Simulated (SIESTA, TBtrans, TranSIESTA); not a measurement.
## Transport through 5 Ru atoms in an Ag chain

How does 5 Ru atoms in an Ag chain carry current as the voltage rises? The current runs along the third cell vector; the first and last atoms are layers of the leads.

Method: LDA, numerical atomic orbitals (SZP), PseudoDojo norm-conserving files converted to PSML; Green functions with half-infinite leads, in the first sound run; inputs show where later runs differ, in SIESTA 5.4.2, TranSIESTA 5.4.2 and TBtrans 5.4.2.

## 1. Starting point

The cell holds 15 atoms: 10 Ag and 5 Ru. Its edges and angles: a = 9.000 Å, b = 9.000 Å, c = 37.801 Å, α = 90.0°, β = 90.0°, γ = 90.0°. Regions: left electrode layer, 3 atoms (3 Ag); scattering region, 9 atoms (4 Ag and 5 Ru); right electrode layer, 3 atoms (3 Ag). Vacuum lies along a and b. The structure's axis is c.

As a file:

```xyz
15
Lattice="9.0000 0.0000 0.0000 0.0000 9.0000 0.0000 0.0000 0.0000 37.8014" Properties=species:S:1:pos:R:3
Ag    4.5000    4.5000    1.3300
Ag    4.5000    4.5000    3.9900
Ag    4.5000    4.5000    6.6500
Ag    4.5000    4.5000    9.3100
Ag    4.5000    4.5000   11.9700
Ru    4.5000    4.5000   14.4007
Ru    4.5000    4.5000   16.6507
Ru    4.5000    4.5000   18.9007
Ru    4.5000    4.5000   21.1507
Ru    4.5000    4.5000   23.4007
Ag    4.5000    4.5000   25.8314
Ag    4.5000    4.5000   28.4914
Ag    4.5000    4.5000   31.1514
Ag    4.5000    4.5000   33.8114
Ag    4.5000    4.5000   36.4714
```

## 2. The electrode

First the electrode alone: a periodic run of one principal layer, saved for the self-energies. Its Fermi level is the reference for all that follows.

File ELEC.fdf:

```
SystemLabel ELEC
NumberOfAtoms 3
NumberOfSpecies 2
%block ChemicalSpeciesLabel
  1 47 Ag
  2 44 Ru
%endblock ChemicalSpeciesLabel
LatticeConstant 1.0 Ang
%block LatticeVectors
  9.000000 0.000000 0.000000
  0.000000 9.000000 0.000000
  0.000000 0.000000 7.980000
%endblock LatticeVectors
AtomicCoordinatesFormat Ang
%block AtomicCoordinatesAndAtomicSpecies
  4.500000 4.500000 1.330000 1
  4.500000 4.500000 3.990000 1
  4.500000 4.500000 6.650000 1
%endblock AtomicCoordinatesAndAtomicSpecies
XC.Functional LDA
XC.Authors PW92
PAO.BasisSize SZP
PAO.EnergyShift 0.01 Ry
PAO.SplitNorm 0.15
Mesh.Cutoff 300 Ry
ElectronicTemperature 300 K
Spin non-polarized
MaxSCFIterations 200
SCF.MustConverge true
SCF.DM.Tolerance 0.0001
SCF.H.Tolerance 0.001 eV
SCF.Mixer.Method Pulay
SCF.Mixer.Weight 0.1
SCF.Mixer.History 10
WriteMullikenPop 1
%block kgrid.MonkhorstPack
  1 0 0 0.0
  0 1 0 0.0
  0 0 38 0.0
%endblock kgrid.MonkhorstPack
Diag.ParallelOverK true
TS.HS.Save true
TS.DE.Save true
```

Launch:

```bash
OMP_NUM_THREADS=1 mpirun -n 2 siesta ELEC.fdf > main.lead.out
```

Log:

```text
[set-up: chosen lines alone; mixer, timer, moment and ruler lines and repeats of a warning are left out throughout]
                           *  WELCOME TO SIESTA  *
reinit: Reading from file ELEC.fdf
reinit: System Label: ELEC
Semicore shell(s) with  8 electrons included in the valence for Ag
Semicore shell(s) with  8 electrons included in the valence for Ru
%block PAO.Basis                 # Define Basis set
# WARNING: This information might be incomplete!
Ag                    5                    # Species label, number of l-shells
 n=4   0   1                         # n, l, Nzeta
   2.481
   1.000
 n=5   0   1                         # n, l, Nzeta
   6.776
   1.000
 n=4   1   1                         # n, l, Nzeta
   2.799
   1.000
 n=5   1   1                         # n, l, Nzeta
   6.776
   1.000
 n=4   2   1                         # n, l, Nzeta
   4.378
   1.000
Ru                    5                    # Species label, number of l-shells
 n=4   0   1                         # n, l, Nzeta
   2.727
   1.000
 n=5   0   1                         # n, l, Nzeta
   7.356
   1.000
 n=4   1   1                         # n, l, Nzeta
   3.094
   1.000
 n=5   1   1                         # n, l, Nzeta
   7.356
   1.000
 n=4   2   1                         # n, l, Nzeta
   5.037
   1.000
%endblock PAO.Basis
siesta: System type = chain
initatomlists: Number of atoms, orbitals, and projectors:      3    39    54
redata: Spin configuration                          = none
redata: Mesh Cutoff                                 =   300.0000 Ry
redata: Max. number of SCF Iter                     =      200
Total number of electrons:    57.000000
siesta: k-grid: Number of k-points = 20
Attempting to read DM from file... Failed...
InitMesh: MESH = 96 x 96 x 90 = 829440
InitMesh: Mesh cutoff (required, used) =   300.000   314.456 Ry
[...]
iscf     Eharris(eV)        E_KS(eV)     FreeEng(eV)     dDmax    Ef(eV) dHmax(eV)
   scf:    1   -12631.672118   -12634.954370   -12634.984868  0.450094 -2.328888  8.347925
   scf:    2   -12638.705237   -12636.974643   -12636.996877  0.092147 -2.893405  5.559660
   scf:    3   -12639.043373   -12638.154405   -12638.157649  0.076122 -3.579928  1.954090
   scf:    4   -12638.282669   -12638.249621   -12638.252487  0.043477 -4.051327  0.722043
   scf:    5   -12638.216137   -12638.233460   -12638.236286  0.006931 -4.106819  1.103582
   scf:    6   -12638.279736   -12638.260146   -12638.263074  0.018165 -3.887709  0.096507
   scf:    7   -12638.260323   -12638.260236   -12638.263167  0.000418 -3.882494  0.072519
   scf:    8   -12638.260418   -12638.260347   -12638.263287  0.001031 -3.866123  0.000699
mix: Pulay -- inversion failed, > SVD [rank/size] 5 / 7
   scf:    9   -12638.260344   -12638.260346   -12638.263287  0.000096 -3.864964  0.004497
   scf:   10   -12638.260346   -12638.260346   -12638.263287  0.000013 -3.865134  0.003719
   scf:   11   -12638.260346   -12638.260346   -12638.263287  0.000007 -3.865225  0.003290
   scf:   12   -12638.260346   -12638.260346   -12638.263287  0.000015 -3.865407  0.002433
   scf:   13   -12638.260347   -12638.260347   -12638.263287  0.000041 -3.865918  0.000048
SCF Convergence by DM+H criterion
max |DM_out - DM_in|         :     0.0000412523
max |H_out - H_in|      (eV) :     0.0000477200
SCF cycle converged after 13 iterations
[...]
siesta: E_KS(eV) =           -12638.2603
[...]
Max    0.000000    constrained
[...]
siesta: Final energy (eV):
siesta:  Band Struct. =   -1759.247655
siesta:       Kinetic =    4377.813585
siesta:       Hartree =    9451.915873
siesta:         Edftu =       0.000000
siesta:       Eso     =       0.000000
siesta:    Ext. field =       0.000000
siesta:         Exch. =   -1739.408013
siesta:         Corr. =    -144.844270
siesta:     Bulk bias =       0.000000
siesta:   Exch.-corr. =   -1884.252282
siesta:  Ion-electron =  -23454.482591
siesta:       Ion-ion =   -1129.254932
siesta:       Ekinion =       0.000000
siesta: D3 dispersion =       0.000000
siesta:         Total =  -12638.260347
siesta:         Fermi =      -3.865918
[...]
WARNING: BASIS_ENTHALPY and BASIS_HARRIS_ENTHALPY files are deprecated. They will be removed in future releases.
[...]
Mulliken Atomic Populations:
Atom #   charge [q] valence [e]  Species
     1     0.000000   19.000000  Ag
     2     0.000000   19.000000  Ag
     3    -0.000000   19.000000  Ag
--------------------
 Total     0.000000
[...]
Job completed
Job completed
```

Run time: 4 s. Hardware: 2 MPI ranks of Arm Neoverse V1, shared host; peak memory 0.42 GiB.

Numbers from this step:

```
free energy                                    : -12638.2633 eV
Fermi energy                                   : -3.866 eV
orbitals                                       : 39
largest coupling past the next principal layer : 0 eV
```

SIESTA lists orbital radii in bohr. The longest on the lead's atoms, 6.78 bohr, is 3.59 Å, so two such orbitals overlap up to 7.17 Å; the nearest atoms of layers two apart are 10.64 Å apart. The projectors of the pseudopotentials let the Hamiltonian reach a little farther than the overlap.

The open system couples each principal layer to its neighbours alone. The stored Hamiltonian has no element past the next layer.

## 3. Self-consistent junction, 0 V, case first run

This step: LDA, numerical atomic orbitals (SZP), PseudoDojo norm-conserving files converted to PSML; open system by non-equilibrium Green functions (TranSIESTA 5.4.2).

The scattering region is made self-consistent with the leads attached; the density comes from a contour in the complex plane, and the charge is free to flow in or out.

File DEV.fdf:

```
SystemLabel DEV
NumberOfAtoms 15
NumberOfSpecies 2
%block ChemicalSpeciesLabel
  1 47 Ag
  2 44 Ru
%endblock ChemicalSpeciesLabel
LatticeConstant 1.0 Ang
%block LatticeVectors
  9.000000 0.000000 0.000000
  0.000000 9.000000 0.000000
  0.000000 0.000000 37.801400
%endblock LatticeVectors
AtomicCoordinatesFormat Ang
%block AtomicCoordinatesAndAtomicSpecies
  4.500000 4.500000 1.330000 1
  4.500000 4.500000 3.990000 1
  4.500000 4.500000 6.650000 1
  4.500000 4.500000 9.310000 1
  4.500000 4.500000 11.970000 1
  4.500000 4.500000 14.400700 2
  4.500000 4.500000 16.650700 2
  4.500000 4.500000 18.900700 2
  4.500000 4.500000 21.150700 2
  4.500000 4.500000 23.400700 2
  4.500000 4.500000 25.831400 1
  4.500000 4.500000 28.491400 1
  4.500000 4.500000 31.151400 1
  4.500000 4.500000 33.811400 1
  4.500000 4.500000 36.471400 1
%endblock AtomicCoordinatesAndAtomicSpecies
XC.Functional LDA
XC.Authors PW92
PAO.BasisSize SZP
PAO.EnergyShift 0.01 Ry
PAO.SplitNorm 0.15
Mesh.Cutoff 300 Ry
ElectronicTemperature 300 K
Spin non-polarized
MaxSCFIterations 200
SCF.MustConverge true
SCF.DM.Tolerance 0.002
SCF.H.Tolerance 0.03 eV
TS.SCF.DM.Tolerance 0.0001
TS.SCF.H.Tolerance 2.205e-04 Ry
SCF.Mixer.Method Pulay
SCF.Mixer.Weight 0.1
SCF.Mixer.History 10
WriteMullikenPop 1
%block kgrid.MonkhorstPack
  1 0 0 0.0
  0 1 0 0.0
  0 0 4 0.0
%endblock kgrid.MonkhorstPack
%block TS.Elecs
  Left
  Right
%endblock TS.Elecs
%block TS.Elec.Left
  HS ELEC.TSHS
  DM-init bulk
  chemical-potential Left
  semi-inf-direction -A3
  electrode-position 1
  bulk true
  Eta 0.0001 eV
  Out-of-core true
  tbt.Out-of-core false
%endblock TS.Elec.Left
%block TS.Elec.Right
  HS ELEC.TSHS
  DM-init bulk
  chemical-potential Right
  semi-inf-direction +A3
  electrode-position end -1
  bulk true
  Eta 0.0001 eV
  Out-of-core true
  tbt.Out-of-core false
%endblock TS.Elec.Right
%block TS.ChemPots
  Left
  Right
%endblock TS.ChemPots
%block TS.ChemPot.Left
  mu V/2
  contour.eq
    begin
      C-Left
      T-Left
    end
%endblock TS.ChemPot.Left
%block TS.Contour.C-Left
  part circle
  from -110.0 eV + V/2 to -10 kT + V/2
  points 40
  method g-legendre
%endblock TS.Contour.C-Left
%block TS.Contour.T-Left
  part tail
  from prev to inf
  points 10
  method g-fermi
%endblock TS.Contour.T-Left
%block TS.ChemPot.Right
  mu -V/2
  contour.eq
    begin
      C-Right
      T-Right
    end
%endblock TS.ChemPot.Right
%block TS.Contour.C-Right
  part circle
  from -110.0 eV - V/2 to -10 kT - V/2
  points 40
  method g-legendre
%endblock TS.Contour.C-Right
%block TS.Contour.T-Right
  part tail
  from prev to inf
  points 10
  method g-fermi
%endblock TS.Contour.T-Right
TS.Elecs.Neglect.Principal true
TS.Contours.Eq.Pole 2.5 eV
%block TS.Contours.nEq
  neq
%endblock TS.Contours.nEq
%block TS.Contour.nEq.neq
  part line
  from -|V|/2 - 5 kT to |V|/2 + 5 kT
  delta 0.02 eV
  method mid-rule
%endblock TS.Contour.nEq.neq
SaveElectrostaticPotential true
DM.UseSaveDM true
SolutionMethod transiesta
TS.Voltage 0 eV
TS.SCF.dQ.Converge false
TS.Contours.nEq.Eta 0.005 eV
```

Launch:

```bash
OMP_NUM_THREADS=1 mpirun -n 2 siesta DEV.fdf > main.scf0.out
```

Log:

```text
[set-up: chosen lines alone; mixer, timer, moment and ruler lines and repeats of a warning are left out throughout]
                           *  WELCOME TO SIESTA  *
reinit: Reading from file DEV.fdf
reinit: System Label: DEV
Semicore shell(s) with  8 electrons included in the valence for Ag
Semicore shell(s) with  8 electrons included in the valence for Ru
# WARNING: This information might be incomplete!
siesta: System type = chain
initatomlists: Number of atoms, orbitals, and projectors:     15   195   270
redata: Spin configuration                          = none
redata: Mesh Cutoff                                 =   300.0000 Ry
redata: Max. number of SCF Iter                     =      200
Total number of electrons:   270.000000
siesta: k-grid: Number of k-points = 3
ts: Voltage                                         =    0.0000 Volts
ts: Electronic temperature                          =  300.000000 K
ts: Solution method                                 =    BTD
ts:           >> Electrodes <<
ts: >> Left
ts:   Semi-infinite direction for electrode         = negative wrt. E3
ts:   Chemical shift                                =    0.000000 eV
ts:   Electronic temperature                        =  300.000000 K
ts:   Bulk H, S in electrode region                 =    T
ts: >> Right
ts:   Semi-infinite direction for electrode         = positive wrt. E3
ts:   Chemical shift                                =    0.000000 eV
ts:   Electronic temperature                        =  300.000000 K
ts:   Bulk H, S in electrode region                 =    T
ts:            >> Residual contour <<
ts:    Number of poles                              =   16
ts:          >> Equilibrium contour <<
 Left principal cell is perfect!
 Right principal cell is perfect!
Attempting to read DM, EDM from TSDE file... Failed...
Attempting to read DM from file... Failed...
transiesta: Initialization run using siesta
InitMesh: MESH = 96 x 96 x 400 = 3686400
InitMesh: Mesh cutoff (required, used) =   300.000   309.461 Ry
[...]
iscf     Eharris(eV)        E_KS(eV)     FreeEng(eV)     dDmax    Ef(eV) dHmax(eV)
   scf:    1   -55679.197378   -55794.538211   -55794.590588  0.739799 -1.940236 43.137370
   scf:    2   -43209.496907   -51834.386987   -51834.491418  1.832641 -3.391235358.506851
   scf:    3   -55349.458813   -55806.035298   -55806.121799  1.832641 -2.444215 52.335734
   scf:    4   -55759.446699   -55814.206503   -55814.287088  0.990672 -2.320017 38.219934
   scf:    5   -55804.588837   -55822.062842   -55822.140049  0.490116 -2.624799 38.362954
   scf:    6   -55844.560787   -55839.601960   -55839.654762  0.372626 -2.979565 26.128054
   scf:    7   -55781.625015   -55823.530937   -55823.679535  0.789066 -3.500327 28.906295
   scf:    8   -55849.490525   -55845.299601   -55845.437331  0.614202 -3.675545 16.001153
   scf:    9   -55849.687093   -55847.713533   -55847.847239  0.042602 -3.834339 12.361804
   scf:   10   -55849.212957   -55848.648340   -55848.768352  0.080018 -3.891027 12.424544
   scf:   11   -55849.005839   -55848.839104   -55848.960747  0.019721 -3.890777 11.875144
   scf:   12   -55850.687304   -55850.085998   -55850.220791  0.089964 -3.922124  7.083188
   scf:   13   -55837.256084   -55847.291996   -55847.446197  0.268011 -4.086708 11.872359
   scf:   14   -55848.134640   -55851.079559   -55851.208728  0.310164 -3.929262  5.190587
   scf:   15   -55850.964194   -55851.525877   -55851.678153  0.081973 -3.990347  2.072659
   scf:   16   -55850.804837   -55851.254727   -55851.406692  0.024568 -4.019405  4.274220
   scf:   17   -55851.701863   -55851.660969   -55851.806300  0.053380 -3.961597  0.184440
   scf:   18   -55851.659252   -55851.661578   -55851.806212  0.007815 -3.964002  0.296714
   scf:   19   -55851.663719   -55851.663829   -55851.807971  0.003393 -3.958146  0.084831
   scf:   20   -55851.663166   -55851.663717   -55851.808251  0.001962 -3.955364  0.086921
   scf:   21   -55851.663553   -55851.663865   -55851.808377  0.002519 -3.952379  0.072016
   scf:   22   -55851.664011   -55851.663969   -55851.808343  0.000867 -3.952358  0.075306
   scf:   23   -55851.664016   -55851.664024   -55851.808468  0.000517 -3.953024  0.026936
SCF Convergence by DM+H criterion
max |DM_out - DM_in|         :     0.0005166263
max |H_out - H_in|      (eV) :     0.0269364761
SCF cycle converged after 23 iterations
[...]
*  WELCOME TO TRANSIESTA  *
[...]
transiesta: Initializing bulk DM in electrodes.
[...]
transiesta: Charge distribution, target =    270.00000
Total charge                  [Q]  :    270.01487
Device                        [D]  :    155.58348
Left                          [E1] :    56.57867
Left                 / device [C1] :     0.42636
Right                         [E2] :    56.57867
Right                / device [C2] :     0.42636
Other                         [O]  :      0.42133
Excess charge                [dQ]  :  1.48652E-02
ts-q:         D        E1        C1        E2        C2         dQ
[... further lines left out ...]
ts-q:   155.188    56.579     0.425    56.579     0.425 -0.384E+00
ts-scf:    7   -64215.861351   -64214.540510   -64214.540510  0.017667 -3.953024  3.979986
ts-q:   155.454    56.579     0.425    56.579     0.425 -0.117E+00
ts-scf:    8   -64217.337362   -64215.988115   -64215.988115  0.027185 -3.953024  1.379071
ts-q:   155.543    56.579     0.425    56.579     0.425 -0.279E-01
ts-scf:    9   -64216.775997   -64216.391744   -64216.391744  0.007691 -3.953024  0.482649
ts-q:   155.950    56.579     0.425    56.579     0.425  0.378E+00
ts-scf:   10   -64217.971638   -64217.655839   -64217.655839  0.040635 -3.953024  3.794079
ts-q:   155.514    56.579     0.425    56.579     0.425 -0.583E-01
ts-scf:   11   -64214.223801   -64216.228749   -64216.228749  0.039356 -3.953024  0.784167
ts-q:   155.440    56.579     0.425    56.579     0.425 -0.132E+00
ts-scf:   12   -64215.486523   -64215.879467   -64215.879467  0.011715 -3.953024  1.505098
ts-q:   155.610    56.579     0.425    56.579     0.425  0.383E-01
ts-scf:   13   -64217.274929   -64216.629426   -64216.629426  0.016609 -3.953024  0.212382
ts-q:   155.578    56.579     0.425    56.579     0.425  0.603E-02
ts-scf:   14   -64216.369717   -64216.499959   -64216.499959  0.002890 -3.953024  0.133466
ts-q:   155.589    56.579     0.425    56.579     0.425  0.169E-01
ts-scf:   15   -64216.588311   -64216.544838   -64216.544838  0.001744 -3.953024  0.004920
ts-q:   155.593    56.579     0.425    56.579     0.425  0.213E-01
ts-scf:   16   -64216.580963   -64216.563175   -64216.563175  0.001269 -3.953024  0.050440
ts-q:   155.589    56.579     0.425    56.579     0.425  0.167E-01
ts-scf:   17   -64216.526219   -64216.544520   -64216.544520  0.000986 -3.953024  0.002898
ts-q:   155.589    56.579     0.425    56.579     0.425  0.169E-01
ts-scf:   18   -64216.546317   -64216.545428   -64216.545428  0.000050 -3.953024  0.000743
SCF Convergence by DM+H criterion
max |DM_out - DM_in|         :     0.0000500063
max |H_out - H_in|      (eV) :     0.0007429324
     Q(TS) - Q(dev)          :     0.0168609416
SCF cycle converged after 18 iterations
[...]
siesta: E_KS(eV) =           -55851.6935
[...]
Max    3.040963    constrained
[...]
Max    3.040963    constrained
[...]
transiesta: Charge distribution, target =    270.00000
Total charge                  [Q]  :    270.01686
Device                        [D]  :    155.58888
Left                          [E1] :    56.57867
Left                 / device [C1] :     0.42466
Right                         [E2] :    56.57867
Right                / device [C2] :     0.42466
Other                         [O]  :      0.42133
Excess charge                [dQ]  :  1.68609E-02
[...]
siesta: Final energy (eV):
siesta:  Band Struct. =   -8298.955950
siesta:       Kinetic =   19059.267303
siesta:       Hartree =   42243.952903
siesta:         Edftu =       0.000000
siesta:       Eso     =       0.000000
siesta:    Ext. field =       0.000000
siesta:         Exch. =   -7898.208670
siesta:         Corr. =    -677.661216
siesta:     Bulk bias =       0.000000
siesta:   Exch.-corr. =   -8575.869886
siesta:  Ion-electron = -104673.816933
siesta:       Ion-ion =   -3905.226888
siesta:       Ekinion =       0.000000
siesta: D3 dispersion =       0.000000
siesta:         Total =  -55851.693502
ts:         E-dN  =       0.000000
ts:     Band Stru =   -4774.358462
ts:       Kinetic =   10305.197149
ts:      Ion-elec = -104284.598706
ts:         Total =  -64216.545428
siesta:         Fermi =      -3.953024
siesta: Atomic forces (eV/Ang):
siesta:      1    0.000000    0.000000    0.000573
siesta:      2    0.000000    0.000000    0.022418
siesta:      3   -0.000000   -0.000000    0.002454
siesta:      4    0.000000   -0.000000   -0.151026
siesta:      5   -0.000000    0.000000   -1.196911
siesta:      6   -0.000000    0.000000    3.040963
siesta:      7    0.000000    0.000000   -1.726130
siesta:      8    0.000000    0.000000   -0.000009
siesta:      9    0.000000    0.000000    1.726127
siesta:     10    0.000000    0.000000   -3.040951
siesta:     11    0.000000   -0.000000    1.196910
siesta:     12    0.000000   -0.000000    0.151026
siesta:     13    0.000000   -0.000000   -0.002453
siesta:     14    0.000000    0.000000   -0.022418
siesta:     15   -0.000000   -0.000000   -0.000572
siesta: ----------------------------------------
siesta:    Tot    0.000000    0.000000   -0.000000
[...]
WARNING: BASIS_ENTHALPY and BASIS_HARRIS_ENTHALPY files are deprecated. They will be removed in future releases.
[...]
Mulliken Atomic Populations:
Atom #   charge [q] valence [e]  Species
     1     0.000000   19.000000  Ag
     2    -0.000089   19.000089  Ag
     3    -0.001574   19.001574  Ag
     4     0.037295   18.962705  Ag
     5     0.116746   18.883254  Ag
     6    -0.101410   16.101410  Ru
     7    -0.057429   16.057429  Ru
     8    -0.003937   16.003937  Ru
     9    -0.057431   16.057431  Ru
    10    -0.101411   16.101411  Ru
    11     0.116746   18.883254  Ag
    12     0.037295   18.962705  Ag
    13    -0.001574   19.001574  Ag
    14    -0.000089   19.000089  Ag
    15    -0.000000   19.000000  Ag
--------------------
 Total    -0.016861
[...]
dhscf: Vacuum level (max, mean) =    0.594730    0.176724 eV
[...]
Job completed
Job completed
```

Elapsed: 36 s, on 2 MPI ranks; peak memory 0.82 GiB.

Numbers from this step:

| Item | Value |
| --- | --- |
| orbitals | 195 |
| excess charge of the open region | 0.0169 e |

The open region is not held to a fixed charge; it ends 0.017 electron over neutrality, which is small. The largest force on an atom between the electrode layers and over 3 Å from them is 3.0 eV/Å, so this geometry lies far from its minimum at this level.

[end of part 1 of 3]

[Logs are printed without paths, hosts, clocks, repeated set-up lines and the standing remarks that a program may print on its own settings, such as how far it seeks lower states.]

[Hosts, paths, dates, database ids (printed as entryN), source tags and the programs' standing remarks are cut or masked in the printed files.]

[The hand estimate by Mott's formula is printed only where it lies within 25 % of the full integral.]
